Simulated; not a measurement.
# In2SSe monolayer in a perpendicular field, part 2 of 4

Aim: how the In2SSe monolayer screens a field along its normal, and what the field does to its bands. A positive field points along +c.

Plane-wave DFT, r2SCAN-D4, built-in PAW.

So far, gap on the k-mesh (eV): step 2 (relaxation) 2.11.

### 3. Single point, field 0

A sawtooth potential applies the field, turning back in the middle of the vacuum. With the dipole correction the typed value is the field outside the slab. The induced dipole is small, so the SCF threshold is tight.

The cell differs from the one that the last finished run ended in (c 41.155 → 23.229 Å).

input.yaml reads:

```yaml
crystal:
  lattice:
    - [3.9441026056, 0.0, 0.0]
    - [-1.9720513028, 3.4156930516, 0.0]
    - [0.0, 0.0, 23.2291240605]
  atoms:
    - { symbol: Se, position: [0.3333333333, 0.6666666667, 0.3874446568] }
    - { symbol: In, position: [0.0, 0.0, 0.4438385195] }
    - { symbol: In, position: [0.0, 0.0, 0.5639771218] }
    - { symbol: S, position: [0.3333333333, 0.6666666667, 0.6125553432] }
kpoints:
  mp_grid: { grid: [12, 12, 1] }
  band_path:
    path: [[0, 0, 0], [0.5, 0, 0], [0.33333333, 0.33333333, 0], [0, 0, 0]]
    npoints: 16
hamiltonian:
  xc: r2scan
  dispersion: d4
scf:
  occupations: { method: fermi_dirac, width: 0.05 }
  convergence: { dr2_threshold: 1.0e-10 }
efield:
  axis: 3
  dipole_correction: true
  ramp_position: 0.97
  ramp_width: 0.06
  amplitude: 0
output:
  dos: { projected: true, e_range: [-6, 5] }
  bader: true
  write_potential: true
  write_density: true
  volumetric_format: npy
  elf: true
```

On the command line:

```bash
> dft run input.yaml --threads 4 --pin off --max-ram 6144MiB --backend cpu --events-out ev --progress --plain --runs-dir out
```

Numbers of over 12 decimals in the logs are rounded to 6 here.

The log of the run:

```text
[...]
Crystal: 4 atoms, lattice volume = 312.939 Å³
Basis set: ecut = 500 eV, 7927 PW (Γ), exchange–correlation on 120×120×720 points (64 copies of the dense FFT grid, shifted against one another)
Bands: 29, of which v1, the nominal top of the filled ones, is band 24 counted from 1 (23 counted from 0)
Symmetry: 6 space group operations
[...]
k-points: 19 of 144 (time reversal used)
[...]
SCF iter   1: F=—  HF=-17610.564304 eV  |F-HF|=—  |Δ(HF+E_count)|=         —  Δρ=3.52e-3  dr2=2.79e-2  dr2_τ=1.90e-2  ethr=1.77e-3  p=0.008 e·Å  D=4.57e-3 V/Å  ΔV_dip=-0.11 eV  dr2_dipole=1.11e-3  V_vac-E_F(+/−)=5.18/5.28 eV  ⟨swp⟩=8.5  Hψ=2962  notcnv=0
efield: sawtooth ramp at fractional position 0.9700 (set: `efield.ramp_position`, or a place that a band, a saddle search or an elastic batch's reference lends), width 0.0600; the density the first Hamiltonian is built on has a dipole p = 0.008 e·Å; the dipole correction subtracts the counter field D = 4.57e-3 V/Å, which shifts the + side's vacuum level by -0.11 eV against the − side's; the planar-averaged density in the ramp window peaks in size at 3.1e-6 e/Å³
[...]
SCF iter   2: F=—  HF=-17610.581756 eV  |F-HF|=—  |Δ(HF+E_count)|=   1.75e-2  Δρ=1.43e-3  dr2=5.83e-3  dr2_τ=1.47e-4  ethr=5.81e-5  p=-0.012 e·Å  D=-7.06e-3 V/Å  ΔV_dip=0.16 eV  dr2_dipole=3.85e-4  V_vac-E_F(+/−)=5.35/5.19 eV  ⟨swp⟩=2.7  Hψ=1169  notcnv=0  defer=17
[...]
SCF iter  10: F=-17610.582646 eV  HF=-17610.582646 eV  |F-HF|=2.18e-11  |Δ(HF+E_count)|=   2.28e-9  Δρ=8.52e-8  dr2=3.88e-11  dr2_τ=1.84e-12  ethr=1.00e-12  p=-0.013 e·Å  D=-7.46e-3 V/Å  ΔV_dip=0.17 eV  dr2_dipole=1.95e-12  V_vac-E_F(+/−)=5.37/5.20 eV  ⟨swp⟩=9.9  Hψ=1817  notcnv=0
SCF 1 converged in 10 iterations: F = -17610.582646 eV  dr2 = 3.88e-11
[...]
NSCF: frozen V_eff on 49 k-points
efield: sawtooth ramp at fractional position 0.9700 (kept from the solve that this one continues, or follows in the run), width 0.0600; the density the first Hamiltonian is built on has a dipole p = -0.013 e·Å; the dipole correction subtracts the counter field D = -7.46e-3 V/Å, which shifts the + side's vacuum level by +0.17 eV against the − side's; the planar-averaged density in the ramp window peaks in size at 7.8e-7 e/Å³
[...]
SCF converged after 10 iterations
Free energy (F): -17610.582646 eV
[...]
Internal energy: -17610.582646 eV  (E = F + TS)
E sigma→0 (E₀):  -17610.582646 eV
Fermi energy:    -0.900734 eV
Dipole field:    D = -0.007457 V/Å  (p = -0.012896 e·Å, saw-weighted, corrected)
Work function:   Φ+ = 5.3731 eV   Φ− = 5.1999 eV
Levels:          The Fermi level and band energies are counted from a zero that moves with the ramp; work functions are not
[...]
--- Band table (eV; the first three rows and the last of 19) ---
  k-point 0: bands = [... 20 lower, -3.0856, -2.3100, -2.3100, -2.1149, 0.0756, 1.5406, 3.6364, 3.6364, ... 1 higher]
  k-point 1: bands = [... 20 lower, -3.1613, -2.7364, -2.3989, -2.0678, 0.4037, 1.9047, 3.2230, 3.7107, ... 1 higher]
  k-point 2: bands = [... 20 lower, -3.4994, -3.3578, -2.6257, -2.0396, 0.9563, 2.0855, 3.0054, 3.8584, ... 1 higher]
  k-point 18: bands = [... 20 lower, -4.9940, -3.9210, -3.4448, -3.0786, 0.8577, 1.7333, 2.5138, 3.6095, ... 1 higher]
--- Bader charges: 4 sites ---
  site symbol  charge [e]  shift [e]
     0     Se     -0.7632     0.0021
     1     In      0.7561     0.0021
     2     In      0.9123     0.0021
     3      S     -0.9052     0.0021
  estimated error of the sums over rays = 2.1e-4 e
```

The job ended after 17 s (4 threads of Intel Xeon 6975P-C (Granite Rapids), shared host; peak memory 1.3 GiB).

This step gave:

```yaml
dipole_along_the_normal: -0.01290 e·Å
gap_along_the_path: 2.113 eV
smallest_direct_gap_along_the_path: 2.190 eV
step_between_the_vacuum_levels: 0.1732 eV
ionisation_energy_upper_face: 6.510 eV
electron_affinity_upper_face: 4.397 eV
ionisation_energy_lower_face: 6.337 eV
gap_the_smaller_of_path_and_mesh: 2.113 eV
```

Running mean over a fixed 2.7 Å (it still follows the layers) of the planar mean; the ramp of the sawtooth is left out. Table of electron's electrostatic potential energy less the Fermi level by z:

z (Å), electron's electrostatic potential energy less the Fermi level (eV) and a bar from the least value:
```
        3       5.20 #############################
        4       5.20 #############################
        5       5.20 #############################
        6       5.17 #############################
        7       4.48 ###########################
        8       1.68 ###################
        9      -2.76 ######
       10      -4.81 
       11      -2.99 #####
       12      -2.56 #######
       13      -4.76 
       14      -4.60 #
       15       0.08 ##############
       16       4.25 ###########################
       17       5.32 ##############################
       18       5.37 ##############################
       19       5.37 ##############################
       20       5.37 ##############################
```

The density of states has structure finer than the step of the table below, so its rows give means over 0.25 eV, whole bins alone (the curve runs from -6 to 2.96 eV). Peaks (eV: height): -3.900: 6.99, -3.190: 5.72, -2.990: 7.24, -2.640: 7.71, -1.150: 11.7, 1.860: 6.16, 2.160: 5.21.

Density of states against energy, zero at the Fermi level of the run, which the smearing sets inside the gap; means over each step:

energy (eV), density of states (states/eV a cell) and a bar:
```
    -5.75        1.5 ########
    -5.50        0.9 #####
    -5.25        0.7 ####
    -5.00        0.6 ###
    -4.75        0.5 ###
    -4.50        0.9 #####
    -4.25        1.6 ########
    -4.00        3.0 ################
    -3.75        3.3 ##################
    -3.50        2.5 ##############
    -3.25        3.9 #####################
    -3.00        5.6 ##############################
    -2.75        4.5 ########################
    -2.50        4.1 ######################
    -2.25        1.7 #########
    -2.00        2.9 ################
    -1.75        2.3 ############
    -1.50        1.8 ##########
    -1.25        3.1 ################
    -1.00        0.1 #
    -0.75        0.0 
    -0.50        0.0 
    -0.25        0.0 
     0.00        0.0 
     0.25        0.0 
     0.50        0.0 
     0.75        0.0 
     1.00        0.0 
     1.25        0.2 #
     1.50        0.8 #####
     1.75        2.6 ##############
     2.00        3.8 ####################
     2.25        3.7 ####################
     2.50        3.0 ################
     2.75        0.8 ####
```

Projected DOS per atom over height of the atomic layer and energy from the Fermi level. Layers: Se In In S from below.

Ten even steps from '0' (0.00 states/eV) to '9' (2.33 states/eV), each cell a mean:
```
0110
2442
2452
0111
0000
0000
0000
0000
0000
0000
3113
4111
4212
9106
7119
3127
4225
1012
0001
0000
1000
2211
```
Columns: height of the atomic layer (Å) from 9 to 14.2 (not evenly spaced); rows upwards: energy from the Fermi level (eV) from -5.96 to 2.95.

The electronic bands at the labelled points (eV, zero at the Fermi level of the run, which the smearing sets inside the gap):

```csv
point,band 21,band 22,band 23,band 24,band 25,band 26,band 27,band 28
Γ,-2.18,-1.41,-1.41,-1.21,0.98,2.44,4.54,4.54
halfway,-3.01,-2.71,-2.00,-1.21,2.12,2.33,4.28,4.42
M,-3.15,-2.80,-2.49,-2.05,1.48,1.83,3.57,4.05
halfway,-3.53,-3.17,-2.62,-2.05,1.83,2.34,3.76,4.20
K,-4.09,-3.02,-2.54,-2.18,1.76,2.63,3.41,4.51
halfway,-3.15,-2.95,-2.53,-1.26,2.45,2.64,3.87,4.70
Γ,-2.18,-1.41,-1.41,-1.21,0.98,2.44,4.54,4.54
```

Electrostatic potential energy in the ca plane at fractional y = 0.667, with atoms of Se and S within 0.2 Å of it. With pseudopotentials it is smooth inside the atoms' cores, unlike the true potential.

Ten even steps from '0' (-23 eV) to '9' (4 eV), each cell a mean:
```
99999999988766778887667889999999999999999999
99999999998765678876556889999999999999999999
99999999988766788887667889999999999999999999
99999998767777888888777778999999999999999999
99999986211478899998874115899999999999999999
99999982243068999999850000699999999999999999
99999971354158999999840000599999999999999999
99999983132168999999850000699999999999999999
99999997312578889988875226899999999999999999
99999999877777788888777788999999999999999999
```
Columns run along c (16.0 Å, from fractional 0.24 to 0.93 of the cell; values clipped at the 3rd and 97th percentile), rows up along a (3.9 Å). Atoms in or near the plane, at fractional coordinates: Se at (0.39, 0.33), S at (0.61, 0.33).

Valence density in the ca plane at fractional y = 0.667, with atoms of Se and S within 0.2 Å of it. It is the smooth field of the valence electrons, not physical close to the nuclei.

Values in e/Å³, 6 rows by 16 columns, each cell a mean:
```
 0  0  0  0  0  0  0  0  0  0  0  0  0  0  0  0
 0  0  0  0  0  0  0  0  0  0  0  0  0  0  0  0
 0  0  0  1  0  0  0  0  1  0  0  0  0  0  0  0
 0  0  1 14  1  0  0  0  1  1  0  0  0  0  0  0
 0  0  1  8  1  0  0  0  1  1  0  0  0  0  0  0
 0  0  0  0  0  0  0  0  0  0  0  0  0  0  0  0
```
Columns run along c (16.0 Å, from fractional 0.24 to 0.93 of the cell), rows up along a (3.9 Å). Atoms in or near the plane, at fractional coordinates: Se at (0.39, 0.33), S at (0.61, 0.33).

ELF in the ca plane at fractional y = 0.667, with atoms of Se and S within 0.2 Å of it. It is the smooth field of the valence electrons, not physical close to the nuclei.

Ten even steps from '0' (0.00) to '9' (0.92), each cell a mean:
```
00000000000000000112332222345322122221000000
00000000000000000000011122355422211000000000
00000000000000000123332222344322123322100000
00000000000000024677776422222222357777531000
00000000000000246888888742100013689899864200
00000000000001358997447753000025885489985310
00000000000001368996226763000025872069986310
00000000000001358998557752000015786589985310
00000000000000246888888642111113689999863100
00000000000000013567776422223222356776421000
```
Columns run along c (16.0 Å, from fractional 0.07 to 0.76 of the cell), rows up along a (3.9 Å). Atoms in or near the plane, at fractional coordinates: Se at (0.39, 0.33), S at (0.61, 0.33).

The gap is 2.11 eV, with the valence edge 6.51 eV and the conduction edge 4.40 eV under the upper vacuum level.

### 4. Single point, field 0.03 V/Å

Edit input.yaml of step 3 so:

```diff
@@ -26,6 +26,4 @@
   ramp_width: 0.06
-  amplitude: 0
+  amplitude: 0.03
 output:
-  dos: { projected: true, e_range: [-6, 5] }
-  bader: true
   write_potential: true
@@ -33,2 +31 @@
   volumetric_format: npy
-  elf: true
```

The log of the run:

```text
[...]
Crystal: 4 atoms, lattice volume = 312.939 Å³
Basis set: ecut = 500 eV, 7927 PW (Γ), exchange–correlation on 120×120×720 points (64 copies of the dense FFT grid, shifted against one another)
Bands: 29, of which v1, the nominal top of the filled ones, is band 24 counted from 1 (23 counted from 0)
Symmetry: 6 space group operations
[...]
k-point 0: bands = [... 20 lower, -3.0804, -2.3176, -2.3176, -2.1156, 0.0749, 1.5377, 3.6360, 3.6360, ... 1 higher]
  k-point 1: bands = [... 20 lower, -3.1561, -2.7444, -2.4065, -2.0685, 0.4033, 1.9018, 3.2221, 3.7102, ... 1 higher]
  k-point 2: bands = [... 20 lower, -3.5069, -3.3527, -2.6332, -2.0407, 0.9560, 2.0832, 3.0038, 3.8576, ... 1 higher]
  k-point 18: bands = [... 20 lower, -4.9998, -3.9193, -3.4486, -3.0800, 0.8558, 1.7317, 2.5118, 3.6083, ... 1 higher]
[key lines of the parts left out:]
SCF converged after 10 iterations
Free energy (F): -17610.582490 eV
Fermi energy:    -0.901618 eV
Dipole field:    D = 0.001444 V/Å  (p = 0.002497 e·Å, saw-weighted, corrected)
```

Wall time 11 s (4 threads); peak memory 1.3 GiB; 43 s of CPU time.

The dipole is 0.00250 e·Å, 0.0154 e·Å from its value without field, and the gap 2.114 eV.

### 5. Atoms held, field -0.03 V/Å

Edit input.yaml of step 4 so:

```diff
@@ -26,3 +26,3 @@
   ramp_width: 0.06
-  amplitude: 0.03
+  amplitude: -0.03
 output:
```

The log of the run:

```text
[...]
Crystal: 4 atoms, lattice volume = 312.939 Å³
Basis set: ecut = 500 eV, 7927 PW (Γ), exchange–correlation on 120×120×720 points (64 copies of the dense FFT grid, shifted against one another)
Bands: 29, of which v1, the nominal top of the filled ones, is band 24 counted from 1 (23 counted from 0)
Symmetry: 6 space group operations
[...]
k-point 0: bands = [... 20 lower, -3.0909, -2.3025, -2.3025, -2.1143, 0.0762, 1.5435, 3.6367, 3.6367, ... 1 higher]
  k-point 1: bands = [... 20 lower, -3.1666, -2.7285, -2.3914, -2.0672, 0.4041, 1.9077, 3.2236, 3.7111, ... 1 higher]
  k-point 2: bands = [... 20 lower, -3.4919, -3.3630, -2.6183, -2.0387, 0.9565, 2.0876, 3.0068, 3.8592, ... 1 higher]
  k-point 18: bands = [... 20 lower, -4.9883, -3.9229, -3.4408, -3.0772, 0.8595, 1.7348, 2.5157, 3.6107, ... 1 higher]
[key lines of the parts left out:]
SCF converged after 11 iterations
Free energy (F): -17610.583264 eV
Fermi energy:    -0.899938 eV
Dipole field:    D = -0.016356 V/Å  (p = -0.028286 e·Å, saw-weighted, corrected)
```

Elapsed: 10 s, on 4 threads; peak memory 1.3 GiB.

The dipole is -0.0283 e·Å, -0.0154 e·Å from its value without field, and the gap 2.113 eV.

### 6. Atoms held, field 0.15 V/Å

Edit input.yaml of step 5 so:

```diff
@@ -26,3 +26,3 @@
   ramp_width: 0.06
-  amplitude: -0.03
+  amplitude: 0.15
 output:
```

The log of the run:

```text
[...]
Crystal: 4 atoms, lattice volume = 312.939 Å³
Basis set: ecut = 500 eV, 7927 PW (Γ), exchange–correlation on 120×120×720 points (64 copies of the dense FFT grid, shifted against one another)
Bands: 29, of which v1, the nominal top of the filled ones, is band 24 counted from 1 (23 counted from 0)
Symmetry: 6 space group operations
[...]
k-point 0: bands = [... 20 lower, -3.0604, -2.3487, -2.3487, -2.1192, 0.0709, 1.5255, 3.6332, 3.6332, ... 1 higher]
  k-point 1: bands = [... 20 lower, -3.1362, -2.7771, -2.4375, -2.0723, 0.4004, 1.8893, 3.2159, 3.7071, ... 1 higher]
  k-point 2: bands = [... 20 lower, -3.5374, -3.3330, -2.6639, -2.0455, 0.9536, 2.0733, 2.9961, 3.8532, ... 1 higher]
  k-point 18: bands = [... 20 lower, -5.0229, -3.9160, -3.4623, -3.0865, 0.8471, 1.7246, 2.5029, 3.6024, ... 1 higher]
[key lines of the parts left out:]
SCF converged after 10 iterations
Free energy (F): -17610.586485 eV
Fermi energy:    -0.906056 eV
Dipole field:    D = 0.037059 V/Å  (p = 0.064090 e·Å, saw-weighted, corrected)
```

Elapsed: 11 s, on 4 threads; peak memory 1.3 GiB; 41 s of CPU time.

The dipole is 0.0641 e·Å, 0.0770 e·Å from its value without field, and the gap 2.115 eV.

### 7. Single point, field 0.25 V/Å

Edit input.yaml of step 6 so:

```diff
@@ -26,3 +26,3 @@
   ramp_width: 0.06
-  amplitude: 0.15
+  amplitude: 0.25
 output:
```

The log of the run:

```text
[...]
Crystal: 4 atoms, lattice volume = 312.939 Å³
Basis set: ecut = 500 eV, 7927 PW (Γ), exchange–correlation on 120×120×720 points (64 copies of the dense FFT grid, shifted against one another)
Bands: 29, of which v1, the nominal top of the filled ones, is band 24 counted from 1 (23 counted from 0)
Symmetry: 6 space group operations
[...]
k-point 0: bands = [... 20 lower, -3.0446, -2.3755, -2.3755, -2.1234, 0.0661, 1.5147, 3.3457, 3.6296, ... 1 higher]
  k-point 1: bands = [... 20 lower, -3.1205, -2.8053, -2.4642, -2.0764, 0.3965, 1.8781, 3.2027, 3.4460, ... 1 higher]
  k-point 2: bands = [... 20 lower, -3.5634, -3.3175, -2.6904, -2.0504, 0.9501, 2.0637, 2.9871, 3.6697, ... 1 higher]
  k-point 18: bands = [... 20 lower, -5.0418, -3.9172, -3.4715, -3.0928, 0.8387, 1.7176, 2.4942, 3.5963, ... 1 higher]
[key lines of the parts left out:]
SCF converged after 11 iterations
Free energy (F): -17610.595462 eV
Fermi energy:    -0.910877 eV
Dipole field:    D = 0.066757 V/Å  (p = 0.115450 e·Å, saw-weighted, corrected)
```

Run time: 11 s. Hardware: 4 threads; peak memory 1.3 GiB; 42 s of CPU time.

The dipole is 0.115 e·Å, 0.128 e·Å from its value without field, and the gap 2.115 eV.

### 8. Single point, field -0.25 V/Å

Edit input.yaml of step 7 so:

```diff
@@ -26,4 +26,6 @@
   ramp_width: 0.06
-  amplitude: 0.25
+  amplitude: -0.25
 output:
+  dos: { projected: true, e_range: [-6, 5] }
+  bader: true
   write_potential: true
@@ -31 +33,2 @@
   volumetric_format: npy
+  elf: true
```

The log of the run:

```text
[...]
Crystal: 4 atoms, lattice volume = 312.939 Å³
Basis set: ecut = 500 eV, 7927 PW (Γ), exchange–correlation on 120×120×720 points (64 copies of the dense FFT grid, shifted against one another)
Bands: 29, of which v1, the nominal top of the filled ones, is band 24 counted from 1 (23 counted from 0)
Symmetry: 6 space group operations
[...]
k-point 2: bands = [... 20 lower, -3.4390, -3.4034, -2.5660, -2.0337, 0.9543, 2.0999, 3.0125, 3.8293, ... 1 higher]
  k-point 18: bands = [... 20 lower, -4.9463, -3.9452, -3.4080, -3.0696, 0.8702, 1.7429, 2.5267, 3.6164, ... 1 higher]
--- Bader charges: 4 sites ---
  site symbol  charge [e]  shift [e]
     0     Se     -0.7467     0.0021
     1     In      0.7606     0.0021
     2     In      0.9058     0.0020
     3      S     -0.9197     0.0020
  estimated error of the sums over rays = 2.2e-4 e
[key lines of the parts left out:]
SCF converged after 11 iterations
Free energy (F): -17610.601903 eV
Fermi energy:    -0.896823 eV
Dipole field:    D = -0.081624 V/Å  (p = -0.141162 e·Å, saw-weighted, corrected)
```

Wall time 17 s (4 threads); peak memory 1.3 GiB; 66 s of CPU time.

The dipole is -0.141 e·Å, -0.128 e·Å from its value without field, and the gap 2.109 eV.

(Part 2 of 4 ends here.)

[Logs are printed without paths, hosts, clocks, repeated set-up lines and the standing remarks that a program may print on its own settings, such as how far it seeks lower states.]

[Hosts, paths, dates, database ids (printed as entryN), source tags and the programs' standing remarks are cut or masked in the printed files.]

[Maps of the electrostatic potential energy from the program leave out the sawtooth potential of an applied field or a dipole correction, so their vacuum need not be flat; planar profiles and work functions include it.]
